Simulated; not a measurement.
# KBiO3 (model cell, started as cubic perovskite with Bi in the octahedra): following an unstable mode, part 2 of 2

Aim: this structure of KBiO3 (model cell, started as cubic perovskite with Bi in the octahedra) is to be tested for unstable modes, and one is followed downhill.

DFT PBEsol, scalar-relativistic, plane waves, PAW; PAW set soft_1.

So far, highest frequency on the path or at a solved wavevector (cm⁻¹): step 2 (the dispersion) 651. Also lowest frequency on the path (cm⁻¹): step 2 -139.

The structure was built from a prototype and need not be the compound's stable phase.

**3. The mode frozen in, largest atomic shift 0 Å**

The mode followed lies at q = (0.25, -0.5, -0.5) with frequency 137.8i cm⁻¹, one of the unstable modes though not the softest. At small amplitude the distorted cell has space group no. 140 by a symmetry search on the positions. The undistorted cell that holds it gives the zero of energy on the same k mesh.

System of this step: KBiO3 (model cell, started as cubic perovskite with Bi in the octahedra). It takes space group Pm-3m (No. 221, cubic). Conventional cell: a = 4.203 Å, b = 4.203 Å, c = 4.203 Å, α = 90.00°, β = 90.00°, γ = 90.00°. K has 12 O at 2.97 Å nearest. Nearest to Bi lie 6 O at 2.10 Å. Nearest to O lie 2 Bi at 2.10 Å and 4 K at 2.97 Å. Nearest to O lie 2 Bi at 2.10 Å and 4 K at 2.97 Å. Farther neighbours and most contacts between anions are not listed.

Input file input.yaml:

```yaml
crystal:
  lattice:
    - [0.0, -4.2031162942, -4.2031162942]
    - [0.0, -4.2031162942, 4.2031162942]
    - [-8.4062325884, -4.2031162942, 0.0]
  atoms:
    - { symbol: K, position: [0.75, 0.75, 0.5] }
    - { symbol: K, position: [0.25, 0.25, 0.5] }
    - { symbol: K, position: [0.5, 0.5, 0.0] }
    - { symbol: K, position: [0.0, 0.0, 0.0] }
    - { symbol: Bi, position: [0.375, 0.875, 0.25] }
    - { symbol: Bi, position: [0.875, 0.375, 0.25] }
    - { symbol: Bi, position: [0.125, 0.625, 0.75] }
    - { symbol: Bi, position: [0.625, 0.125, 0.75] }
    - { symbol: O, position: [0.625, 0.625, 0.25] }
    - { symbol: O, position: [0.125, 0.125, 0.25] }
    - { symbol: O, position: [0.375, 0.375, 0.75] }
    - { symbol: O, position: [0.875, 0.875, 0.75] }
    - { symbol: O, position: [0.625, 0.125, 0.25] }
    - { symbol: O, position: [0.125, 0.625, 0.25] }
    - { symbol: O, position: [0.375, 0.875, 0.75] }
    - { symbol: O, position: [0.875, 0.375, 0.75] }
    - { symbol: O, position: [0.25, 0.75, 0.5] }
    - { symbol: O, position: [0.75, 0.25, 0.5] }
    - { symbol: O, position: [0.0, 0.5, 0.0] }
    - { symbol: O, position: [0.5, 0.0, 0.0] }
kpoints:
  mp_grid: { grid: [6, 6, 6] }
hamiltonian:
  xc: pbesol
  pseudopotentials: { kind: paw, paw: { folder: soft_1 }, xc_functional: pbe }
scf:
  occupations: { method: methfessel_paxton, width: 0.2 }
output:
  forces: true
  stress: true
  eigenvalues: true
```

Launch:

```bash
> dft run input.yaml --threads 4 --pin off --max-ram 16384MiB --backend cpu --events-out ev --progress --plain --runs-dir out
```

Numbers of over 12 decimals in the logs are rounded to 6 here.

Output:

```text
[...]
Crystal: 20 atoms, lattice volume = 297.012 Å³
Basis set: ecut = 420 eV, 5785 PW (Γ), exchange–correlation on 80×80×128 points (8 copies of the dense FFT grid, shifted against one another)
Bands: 104, of which v1, the nominal top of the filled ones, is band 84 counted from 1 (83 counted from 0)
Symmetry: 64 space group operations
[...]
k-points: 30 of 216
[...]
k-point 0: bands = [... 80 lower, 6.5550, 6.5550, 6.5550, 7.0682, 7.0682, 9.0646, 11.2437, 11.2437, ... 16 higher]
  k-point 1: bands = [... 80 lower, 6.2720, 6.8185, 6.8185, 7.0612, 7.0751, 8.7087, 11.0852, 11.5061, ... 16 higher]
  k-point 2: bands = [... 80 lower, 6.3936, 7.0114, 7.0114, 7.0562, 7.0802, 7.8714, 11.0007, 11.9066, ... 16 higher]
  k-point 29: bands = [... 80 lower, 6.1992, 6.4291, 6.8642, 7.0048, 9.1144, 9.2799, 10.0776, 10.6590, ... 16 higher]
[key lines of the parts left out:]
SCF converged after 10 iterations
Free energy (F): -61764.160747 eV
Fermi energy:    7.008154 eV
P = ⅓ Tr σ = 0.3453 GPa (3.453 kbar)
```

The job ended after 18 s (4 threads of Arm Neoverse V2, shared host; peak memory 1.3 GiB).

This step gave:

* pressure: 0.3453 GPa
* energy from the undistorted cell: 0 meV/atom

The run ends at a pressure of 0.35 GPa.

**4. The mode frozen in, largest atomic shift 0.32 Å**

The atoms are moved along the unstable eigenvector, the largest shift by 0.32 Å, with the cell fixed.

Edit input.yaml of step 3 so:

```diff
@@ -14,10 +14,10 @@
     - { symbol: Bi, position: [0.625, 0.125, 0.75] }
-    - { symbol: O, position: [0.625, 0.625, 0.25] }
-    - { symbol: O, position: [0.125, 0.125, 0.25] }
-    - { symbol: O, position: [0.375, 0.375, 0.75] }
-    - { symbol: O, position: [0.875, 0.875, 0.75] }
-    - { symbol: O, position: [0.625, 0.125, 0.25] }
-    - { symbol: O, position: [0.125, 0.625, 0.25] }
-    - { symbol: O, position: [0.375, 0.875, 0.75] }
-    - { symbol: O, position: [0.875, 0.375, 0.75] }
+    - { symbol: O, position: [0.6630669933, 0.6630669933, 0.25] }
+    - { symbol: O, position: [0.0869330067, 0.0869330067, 0.25] }
+    - { symbol: O, position: [0.3369330067, 0.3369330067, 0.75] }
+    - { symbol: O, position: [0.9130669933, 0.9130669933, 0.75] }
+    - { symbol: O, position: [0.5869330067, 0.1630669933, 0.25] }
+    - { symbol: O, position: [0.1630669933, 0.5869330067, 0.25] }
+    - { symbol: O, position: [0.4130669933, 0.8369330067, 0.75] }
+    - { symbol: O, position: [0.8369330067, 0.4130669933, 0.75] }
     - { symbol: O, position: [0.25, 0.75, 0.5] }
```

Output:

```text
[...]
Crystal: 20 atoms, lattice volume = 297.012 Å³
Basis set: ecut = 420 eV, 5785 PW (Γ), exchange–correlation on 80×80×128 points (8 copies of the dense FFT grid, shifted against one another)
Bands: 104, of which v1, the nominal top of the filled ones, is band 84 counted from 1 (83 counted from 0)
Symmetry: 16 space group operations
[...]
k-points: 30 of 216
[...]
k-point 0: bands = [... 80 lower, 6.5510, 6.5962, 6.5962, 6.8800, 6.9496, 9.1064, 10.8664, 10.8680, ... 16 higher]
  k-point 1: bands = [... 80 lower, 6.3497, 6.8127, 6.8127, 6.8560, 6.9780, 8.7625, 10.6805, 11.1791, ... 16 higher]
  k-point 2: bands = [... 80 lower, 6.2643, 6.7649, 6.9932, 6.9932, 7.0735, 7.9955, 10.5821, 11.6558, ... 16 higher]
  k-point 29: bands = [... 80 lower, 6.2205, 6.4375, 6.8487, 6.9835, 8.7760, 8.9472, 9.7827, 10.3899, ... 16 higher]
[key lines of the parts left out:]
SCF converged after 11 iterations
Free energy (F): -61764.321940 eV
Fermi energy:    7.025442 eV
P = ⅓ Tr σ = -0.7407 GPa (-7.407 kbar)
```

Run time: 20 s. Hardware: 4 threads; peak memory 1.3 GiB.

Numbers from this step:

```
pressure                         : -0.7407 GPa
energy from the undistorted cell : -8.18 meV/atom
```

The energy, extrapolated to zero smearing, is -8.18 meV/atom against the undistorted cell.

The run ends at a pressure of -0.74 GPa, with forces up to 0.025 eV/Å.

**5. Energy along the mode, all amplitudes (two of the runs are shown above)**

An imaginary frequency means negative curvature, so the energy should fall and then rise again as anharmonic terms take over.

This step gave:

```yaml
depth_at_the_lowest_point_sampled: 8.18 meV/atom
largest_atomic_shift_at_that_point: 0.32 Å
```

The energy from the parent by largest atomic shift:

| largest atomic shift (Å) | energy from the parent (meV/atom) |
| --- | --- |
| 0.000 | 0 |
| 0.040 | -0.254 |
| 0.080 | -0.993 |
| 0.140 | -2.85 |
| 0.220 | -5.89 |
| 0.320 | -8.18 |
| 0.450 | -2.73 |
| 0.600 | 25.5 |

Displacement at unit largest shift by atom:

```csv
atom,x (Å),y (Å),z (Å),size
K1,0.00,0.00,0.00,0.00
K2,0.00,0.00,0.00,0.00
K3,0.00,0.00,0.00,0.00
K4,0.00,0.00,0.00,0.00
Bi5,0.00,0.00,0.00,0.00
Bi6,0.00,0.00,0.00,0.00
Bi7,0.00,0.00,0.00,0.00
Bi8,0.00,0.00,0.00,0.00
O9,0.00,-1.00,0.00,1.00
O10,0.00,1.00,0.00,1.00
O11,0.00,1.00,0.00,1.00
O12,0.00,-1.00,0.00,1.00
O13,0.00,0.00,1.00,1.00
O14,0.00,0.00,-1.00,1.00
O15,0.00,0.00,-1.00,1.00
O16,0.00,0.00,1.00,1.00
O17,0.00,0.00,0.00,0.00
O18,0.00,0.00,0.00,0.00
O19,0.00,0.00,0.00,0.00
O20,0.00,0.00,0.00,0.00
```

The lowest of the steps tried is at 0.32 Å, 8.18 meV/atom below the parent; the bottom of the well need not coincide with a step.

**6. Relaxing from the distorted cell**

Starting from the lowest point found, all atoms and the cell are let go, so that strain and other modes of the same symmetry can join in.

Edit input.yaml of step 4 so:

```diff
@@ -37 +37,6 @@
   eigenvalues: true
+relax:
+  adjacent_minimum: "off"
+  f_tol: 0.002
+  max_steps: 120
+  cell: { stress_tol: 0.03 }
```

Output:

```text
[...]
Crystal: 20 atoms, lattice volume = 297.012 Å³
Basis set: ecut = 420 eV, 5785 PW (Γ), exchange–correlation on 80×80×128 points (8 copies of the dense FFT grid, shifted against one another)
Bands: 104, of which v1, the nominal top of the filled ones, is band 84 counted from 1 (83 counted from 0)
Symmetry: 16 space group operations
[...]
k-points: 30 of 216
[...]
SCF iter   1: F=—  HF=-61769.485696 eV  |F-HF|=—  |Δ(HF+E_count)|=         —  Δρ=6.23e-2  dr2=1.21e1  ethr=3.10e-3  ⟨swp⟩=7.8  Hψ=13969  notcnv=0  defer=123
[...]
SCF iter  11: F=-61764.321940 eV  HF=-61764.321940 eV  |F-HF|=3.42e-8  |Δ(HF+E_count)|=   2.04e-8  S|Δr|=    0.00e0  Δρ=1.43e-6  dr2=4.28e-8  ethr=5.95e-11  ⟨swp⟩=4.0  Hψ=8648  notcnv=0
SCF 1 converged in 11 iterations: F = -61764.321940 eV  dr2 = 4.28e-8
[...]
relax step   1: F+E_penalty+E_count = -61764.32194000 eV  Δ(F+E_penalty+E_count) = +0.000e0 eV  max|allowed force component| = 2.499e-2 eV/Å  Δτ_max = 0.0000 Å  P = -0.741 GPa  Ω = 297.012 Å³  (11 SCF iters, dr2 threshold 1.00e-7 eV, accepted)
Crystal: 20 atoms, lattice volume = 293.961 Å³
Basis set: ecut = 420 eV, 5693 PW (Γ), exchange–correlation on 80×80×128 points (8 copies of the dense FFT grid, shifted against one another)
[...]
SCF iter   5: F=-61764.363309 eV  HF=-61764.363310 eV  |F-HF|=1.67e-6  |Δ(HF+E_count)|=   2.62e-6  S|Δr|=    0.00e0  Δρ=2.28e-5  dr2=1.95e-6  ethr=1.19e-9  ⟨swp⟩=9.4  Hψ=14838  notcnv=0
SCF 2 converged in 5 iterations: F = -61764.363309 eV  dr2 = 1.95e-6
relax step   2: F+E_penalty+E_count = -61764.36330861 eV  Δ(F+E_penalty+E_count) = -4.137e-2 eV  max|allowed force component| = 3.019e-2 eV/Å  Δτ_max = 0.0193 Å  P = +0.131 GPa  Ω = 293.961 Å³  energy of the carried Pulay correction = +5.917e-3 eV  (5 SCF iters, dr2 threshold 2.00e-6 eV, accepted)
Crystal: 20 atoms, lattice volume = 293.806 Å³
Basis set: ecut = 420 eV, 5685 PW (Γ), exchange–correlation on 80×80×128 points (8 copies of the dense FFT grid, shifted against one another)
[...]
SCF iter   6: F=-61764.368676 eV  HF=-61764.368676 eV  |F-HF|=5.16e-8  |Δ(HF+E_count)|=   7.07e-7  S|Δr|=    0.00e0  Δρ=4.90e-6  dr2=6.78e-8  ethr=4.04e-10  ⟨swp⟩=9.9  Hψ=14954  notcnv=0
SCF 3 converged in 6 iterations: F = -61764.368676 eV  dr2 = 6.78e-8
[...]
relax step   3: F+E_penalty+E_count = -61764.36867579 eV  Δ(F+E_penalty+E_count) = -5.367e-3 eV  max|allowed force component| = 1.708e-2 eV/Å  Δτ_max = 0.0199 Å  P = +0.045 GPa  Ω = 293.806 Å³  energy of the carried Pulay correction = +6.218e-3 eV  (6 SCF iters, dr2 threshold 6.78e-7 eV, accepted)
[...]
relax step   4: F+E_penalty+E_count = -61764.36951667 eV  Δ(F+E_penalty+E_count) = -8.409e-4 eV  max|allowed force component| = 1.802e-3 eV/Å  Δτ_max = 0.0109 Å  P = -0.018 GPa  Ω = 293.776 Å³  energy of the carried Pulay correction = +6.277e-3 eV  (7 SCF iters, dr2 threshold 1.82e-8 eV, accepted)
[...]
relax step   5: F+E_penalty+E_count = -61764.36431645 eV  Δ(F+E_penalty+E_count) = +5.200e-3 eV  max|allowed force component| = 1.754e-3 eV/Å  Δτ_max = 0.0000 Å  P = -0.053 GPa  Ω = 293.776 Å³  stress off target by 8.13e-2 GPa  SCF on the basis re-selected at this cell (its energy is not comparable with the rows above)  (7 SCF iters)
[...]
relax step   6: F+E_penalty+E_count = -61764.36482941 eV  Δ(F+E_penalty+E_count) = -5.130e-4 eV  max|allowed force component| = 6.523e-4 eV/Å  Δτ_max = 0.0028 Å  P = +0.002 GPa  Ω = 293.559 Å³  energy of the carried Pulay correction = +4.212e-4 eV  (6 SCF iters, dr2 threshold 1.65e-8 eV, accepted)
[...]
SCF iter   5: F=-61764.364465 eV  HF=-61764.364465 eV  |F-HF|=2.91e-11  |Δ(HF+E_count)|=  4.37e-11  S|Δr|=    0.00e0  Δρ=9.91e-8  dr2=4.33e-11  ethr=1.00e-12  ⟨swp⟩=9.3  Hψ=13215  notcnv=0
SCF 7 converged in 5 iterations: F = -61764.364465 eV  dr2 = 4.33e-11
relax step   7: F+E_penalty+E_count = -61764.36446520 eV  Δ(F+E_penalty+E_count) = +3.642e-4 eV  max|allowed force component| = 6.558e-4 eV/Å  Δτ_max = 0.0000 Å  P = +0.001 GPa  Ω = 293.559 Å³  stress off target by 3.45e-3 GPa  SCF on the basis re-selected at this cell (its energy is not comparable with the rows above)  (5 SCF iters)
[...]
SCF converged after 5 iterations
[...]
Free energy (F): -61764.364465 eV
[...]
Internal energy: -61764.367988 eV  (E = F + TS)
E sigma→0 (E₀):  -61764.365346 eV
Entropy (-TS):   0.003523 eV (0.176 meV/atom)
Fermi energy:    7.185352 eV
[...]
--- Forces (eV/Å), atoms counted from 1 ---
  atom   1  K      0.00000000    -0.00000000     0.00000000
  atom   2  K      0.00000000     0.00000000     0.00000000
  atom   3  K      0.00000000    -0.00000000     0.00000000
  atom   4  K      0.00000000     0.00000000     0.00000000
  atom   5  Bi    -0.00013034     0.00000000     0.00000000
  atom   6  Bi    -0.00013034     0.00000000     0.00000000
  atom   7  Bi     0.00013034    -0.00000000    -0.00000000
  atom   8  Bi     0.00013034     0.00000000    -0.00000000
  atom   9  O     -0.00065577    -0.00036267     0.00000000
  atom  10  O     -0.00065577     0.00036267     0.00000000
  atom  11  O      0.00065577     0.00036267     0.00000000
  atom  12  O      0.00065577    -0.00036267    -0.00000000
  atom  13  O     -0.00065577    -0.00000000     0.00036267
  atom  14  O     -0.00065577     0.00000000    -0.00036267
  atom  15  O      0.00065577     0.00000000    -0.00036267
  atom  16  O      0.00065577    -0.00000000     0.00036267
  atom  17  O     -0.00000000    -0.00000000    -0.00000000
  atom  18  O      0.00000000     0.00000000     0.00000000
  atom  19  O      0.00000000    -0.00000000    -0.00000000
  atom  20  O      0.00000000    -0.00000000     0.00000000
  max |Σ_I F_I| component: 1.11e-17 eV/Å
--- Stress (GPa, compression-positive) ---
        0.003450      -0.000000      -0.000000
       -0.000000      -0.000772      -0.000000
       -0.000000      -0.000000      -0.000772
  P = ⅓ Tr σ = 0.0006 GPa (0.006 kbar)
--- Band table (eV; the first three rows and the last of 30) ---
  k-point 0: bands = [... 80 lower, 6.7083, 6.7712, 6.7712, 6.9480, 7.0522, 9.2446, 11.0477, 11.0518, ... 16 higher]
  k-point 1: bands = [... 80 lower, 6.5296, 6.9183, 6.9721, 6.9721, 7.0921, 8.9146, 10.8777, 11.3394, ... 16 higher]
  k-point 2: bands = [... 80 lower, 6.4318, 6.8125, 7.1470, 7.1470, 7.2217, 8.1825, 10.7872, 11.7899, ... 16 higher]
  k-point 29: bands = [... 80 lower, 6.3398, 6.5724, 6.9939, 7.1294, 8.9566, 9.1239, 9.9364, 10.5284, ... 16 higher]
--- Relaxed structure (5 steps of the walk, 5 accepted, 2 SCFs on fresh bases) ---
  F+E_penalty+E_count = -61764.36446520 eV   max|allowed force component| = 6.558e-4 eV/Å   (the final SCF, on the basis selected at the relaxed cell)
  cell:  # Å, volume = 293.5588 Å³
    - [0, -4.161428, -4.161428]
    - [0, -4.161428, 4.161428]
    - [-8.475795, -4.161428, 0]
  atoms:
    - { symbol: K, position: [0.750000, 0.750000, 0.5] }
    - { symbol: K, position: [0.250000, 0.250000, 0.5] }
    - { symbol: K, position: [0.500000, 0.500000, 0] }
    - { symbol: K, position: [0, 0, 0] }
    - { symbol: Bi, position: [0.374947, 0.874947, 0.250105] }
    - { symbol: Bi, position: [0.874947, 0.374947, 0.250105] }
    - { symbol: Bi, position: [0.125053, 0.625053, 0.749895] }
    - { symbol: Bi, position: [0.625053, 0.125053, 0.749895] }
    - { symbol: O, position: [0.669377, 0.669377, 0.249957] }
    - { symbol: O, position: [0.080666, 0.080666, 0.249957] }
    - { symbol: O, position: [0.330623, 0.330623, 0.750043] }
    - { symbol: O, position: [0.919334, 0.919334, 0.750043] }
    - { symbol: O, position: [0.580666, 0.169377, 0.249957] }
    - { symbol: O, position: [0.169377, 0.580666, 0.249957] }
    - { symbol: O, position: [0.419334, 0.830623, 0.750043] }
    - { symbol: O, position: [0.830623, 0.419334, 0.750043] }
    - { symbol: O, position: [0.250000, 0.750000, 0.5] }
    - { symbol: O, position: [0.750000, 0.250000, 0.5] }
    - { symbol: O, position: [0.0, 0.500000, 0] }
    - { symbol: O, position: [0.500000, 0.0, 0] }
```

Run time: 2.1 min. Hardware: 4 threads; peak memory 1.3 GiB; 8.5 min of CPU time.

Step by step:

```csv
step,energy less that of the first step (eV),largest force component (eV/Å),pressure (GPa),volume (Å³)
1,0.0000,0.0250,-0.74,297.01
2,-0.0414,0.0302,0.13,293.96
3,-0.0467,0.0171,0.05,293.81
4,-0.0476,0.0018,-0.02,293.78
5*,-0.0424,0.0018,-0.05,293.78
6,-0.0429,0.0007,0.00,293.56
7*,-0.0425,0.0007,0.00,293.56
```

Relaxation steps marked * repeat the geometry before them on a plane-wave basis chosen anew for their cell, so energy and pressure can jump there.

The run keeps the 16 symmetry operations that it works with, so distortions that break them were not tested.

| conventional cell, symmetrised | before | after | change |
| --- | --- | --- | --- |
| a (Å) | 5.944 | 5.885 | -1.0 % |
| b (Å) | 5.944 | 5.885 | -1.0 % |
| c (Å) | 16.812 | 16.952 | +0.8 % |
| volume (Å³/atom) | 14.85 | 14.68 | -1.2 % |

The atoms that moved most (Å, as changes of fractional coordinates times the final cell):

```
atom     dx      dy      dz  length
 O11  0.000   0.052   0.000   0.052
 O13  0.000   0.000   0.052   0.052
 O16  0.000   0.000   0.052   0.052
 O14  0.000   0.000  -0.052   0.052
 O15  0.000   0.000  -0.052   0.052
 O10  0.000   0.052   0.000   0.052
 O12  0.000  -0.052   0.000   0.052
  O9  0.000  -0.052   0.000   0.052
```

The relaxed structure:

```xyz
20
Lattice="0.0000 -4.1614 -4.1614 0.0000 -4.1614 4.1614 -8.4758 -4.1614 0.0000" Properties=species:S:1:pos:R:3 pbc="T T T"
K    -4.2379   -8.3229    0.0000
K    -4.2379   -4.1614    0.0000
K     0.0000   -4.1614    0.0000
K     0.0000    0.0000    0.0000
Bi   -2.1198   -6.2421    2.0807
Bi   -2.1198   -6.2421   -2.0807
Bi   -6.3560   -6.2421    2.0807
Bi   -6.3560   -6.2421   -2.0807
O    -2.1186   -6.6113    0.0000
O    -2.1186   -1.7116    0.0000
O    -6.3572   -5.8730    0.0000
O    -6.3572  -10.7727    0.0000
O    -2.1186   -4.1614   -1.7116
O    -2.1186   -4.1614    1.7116
O    -6.3572   -8.3229    1.7116
O    -6.3572   -8.3229   -1.7116
O    -4.2379   -6.2421    2.0807
O    -4.2379   -6.2421   -2.0807
O     0.0000   -2.0807    2.0807
O     0.0000   -2.0807   -2.0807
```

Numbers from this step:

| Quantity | Value |
| --- | --- |
| pressure | 6.35e-4 GPa |
| volume per atom | 14.68 Å³ |

The distorted start has space group I4/mcm; the relaxation ends in I4/mcm.

**7. The phases reached**

The phases reached along the modes that were followed are set side by side.

Energies are those of the first relaxation, on the mesh of the frozen mode; space group, volume and gap are those of the last relaxation. Phases, by row:

```
                   mode frozen in  space group  energy from parent (meV/atom)  volume (Å³/atom)  gap on mesh (eV)  lowest zone-centre optical mode (cm⁻¹)  largest shift (Å)
                           parent        Pm-3m                              0             14.85                 0                                       –                  –
q = (-0.5, -0.5, -0.5), 139i cm⁻¹       I4/mcm                         -11.21             14.68                 0                                     -62              0.373
q = (-0.5, -0.5, -0.5), 139i cm⁻¹         R-3c                         -13.62             14.67             0.141                                    50.9               0.32
q = (-0.5, -0.5, -0.5), 139i cm⁻¹         Imma                         -13.25             14.67                 0                                    42.6              0.372
q = (0.25, -0.5, -0.5), 138i cm⁻¹       I4/mcm                         -10.36             14.68                 0                                       –              0.369
```

**8. Summary of results**

| Item | Value |
| --- | --- |
| unstable mode of the parent | q = (0.25, -0.5, -0.5), 138i cm⁻¹ |
| depth at the lowest point sampled | 8.18 meV/atom |
| largest atomic shift at that point | 0.32 Å |
| space group reached (within 0.01 Å) | I4/mcm |
| energy gained over the parent (first relaxation, on the mesh of the frozen mode) | 10.4 meV/atom |
| volume per atom, phase reached | 14.7 Å³ |

Along this mode the structure falls into I4/mcm, 10.4 meV/atom below the parent. At the parent's cell the well is 8.18 meV/atom deep on the steps tried, with its lowest point at a shift of 0.32 Å. Relaxing atoms and cell changes the gain by +2.18 meV/atom against the lowest step (energies at zero smearing). The modes of the phase reached were not computed on this path. Of the 4 patterns followed to their end from this parent, this one ends 3.26 meV/atom above the lowest, R-3c. Another end point lies within 1 meV/atom; how such a difference moves with mesh and cutoff was not tested. Each path keeps the symmetry of its pattern, so a lower phase may lie along a pattern not tried. With no gap, or one that is small against the smearing, the frequencies hang on the k mesh and the smearing, most of all near Kohn anomalies. Spin-orbit coupling is left out, which can matter for the heavy elements here. The PAW files were made for PBE and serve the other functionals too. A phonon run warned that its eigensolver left some bands unconverged in a pass. The starting cell was built on a prototype and not taken from a measurement, so the phase need not exist.

[Logs are printed without paths, hosts, clocks, repeated set-up lines and the standing remarks that a program may print on its own settings, such as how far it seeks lower states.]

[Hosts, paths, dates, database ids (printed as entryN), source tags and the programs' standing remarks are cut or masked in the printed files.]
